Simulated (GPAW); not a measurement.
**Screening of a field by Ti2NS2 MXene monolayer**

The cell holds 5 atoms: 2 S, 2 Ti and 1 N. Its edges and angles: a = 3.161 Å, b = 3.161 Å, c = 21.464 Å, α = 90.0°, β = 90.0°, γ = 120.0°. Vacuum lies along c.

```xyz
5
Lattice="3.1609 0.0000 0.0000 -1.5805 2.7375 0.0000 0.0000 0.0000 21.4638" Properties=species:S:1:pos:R:3
S     0.0000    1.8250    8.0000
Ti    1.5805    0.9125    9.5519
N     0.0000    0.0000   10.7319
Ti    0.0000    1.8250   11.9120
S     1.5805    0.9125   13.4638
```

```
method                                         : GPAW, PAW setups; slab in vacuum (and 2 further levels or steps)
program                                        : GPAW 26.7.0
settings of one run                            : mode pw, cutoff 500 eV, PBE, k mesh (12, 12), fermi-dirac smearing, smearing width 0.05 eV, nbands 160, dipole on, probe 5.8 Å, vac 8 Å
cost                                           : 9 runs, 34 min in all on 1 thread of Intel Xeon Platinum 8488C (Sapphire Rapids), shared host (the runs of this entry)
notes                                          : The cell holds an odd number of electrons, so without spin polarisation it must come out metallic and without a moment, whatever its true state. The layer’s cell and atoms come from the relaxation; spin-orbit coupling and temperature are left out.
work function, upper and lower face            : 5.733 and 5.751 eV
dipole along the normal                        : 8.5e-4 e Å
induced dipole per field                       : 0.353 e Å per V/Å
out-of-plane polarisability per area, α/(ε0 A) : 7.39 Å
```

The field induces 0.353 e Å per V/Å, a polarisable thickness α/(ε0 A) of 7.39 Å beside 5.46 Å between the outermost nuclei. A perfect conductor would give the distance between its two image planes; a dielectric of thickness t gives t(1 - 1/ε). The induced dipole is linear in the field over this range.

[Logs are printed without paths, hosts, clocks, repeated set-up lines and the standing remarks that a program may print on its own settings, such as how far it seeks lower states.]

[Hosts, paths, dates, database ids (printed as entryN), source tags and the programs' standing remarks are cut or masked in the printed files.]
